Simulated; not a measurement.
Planning a run of the program on InS (GaSe type monolayer). The input:

```yaml
crystal:
  lattice:
    - [3.8746893249, 0.0, 0.0]
    - [-1.9373446625, 3.3555793872, 0.0]
    - [0.0, 0.0, 33.6]
  atoms:
    - { symbol: In, position: [0.3333333333, 0.6666666667, 0.5416468943] }
    - { symbol: In, position: [0.3333333333, 0.6666666667, 0.4583531057] }
    - { symbol: S, position: [0.6666666667, 0.3333333333, 0.5771881512] }
    - { symbol: S, position: [0.6666666667, 0.3333333333, 0.4228118488] }
  periodic: [true, true, false]
kpoints:
  mp_grid: { grid: [6, 6, 1] }
hamiltonian:
  xc: pbe
  pseudopotentials: { kind: paw, paw: { folder: soft_1 } }
scf:
  occupations: { method: fixed }
  convergence: { dr2_threshold: 1.0e-10 }
gw:
  n_empty_bands: 404
  ecut_chi: 55.0
  qp_bands: [v2, c2]
  qp_kpoints: band_edges
  screening: { model: contour_deformation }
```

```sh
dft run input.yaml --threads 8 --pin off --max-ram 17510MiB --backend cpu --events-out ev --progress --plain --runs-dir out
```

Q: Estimate wall time and host memory on 8 threads of INTEL XEON PLATINUM 8581C at 2.10GHz (Emerald Rapids), shared host.

It took 68 s; on shared hardware allow 34 s to 2.3 min. Peak host memory was 7.3 GiB. The sizes that set the cost: 8657 plane waves a state, 7 irreducible k points, 423 bands summed, 419 plane waves in the screening and 11 SCF cycles.

The screening grows as filled bands × empty bands × pairs of k points, times the square of the screening basis for the matrix.

[Paths, hosts, dates, memory and timing lines, banners, echoed tables and standing remarks are left out of the program output.]

[Logs are printed without paths, hosts, clocks, repeated set-up lines and the standing remarks that a program may print on its own settings, such as how far it seeks lower states.]

[Runs of the session that timed out or met a known fault of the program may be left out.]

[Cells called generated may have been cut or substituted from an entry of the Crystallography Open Database or the Materials Project.]

[Hosts, paths, dates, database ids (printed as entryN), source tags and the programs' standing remarks are cut or masked in the printed files.]
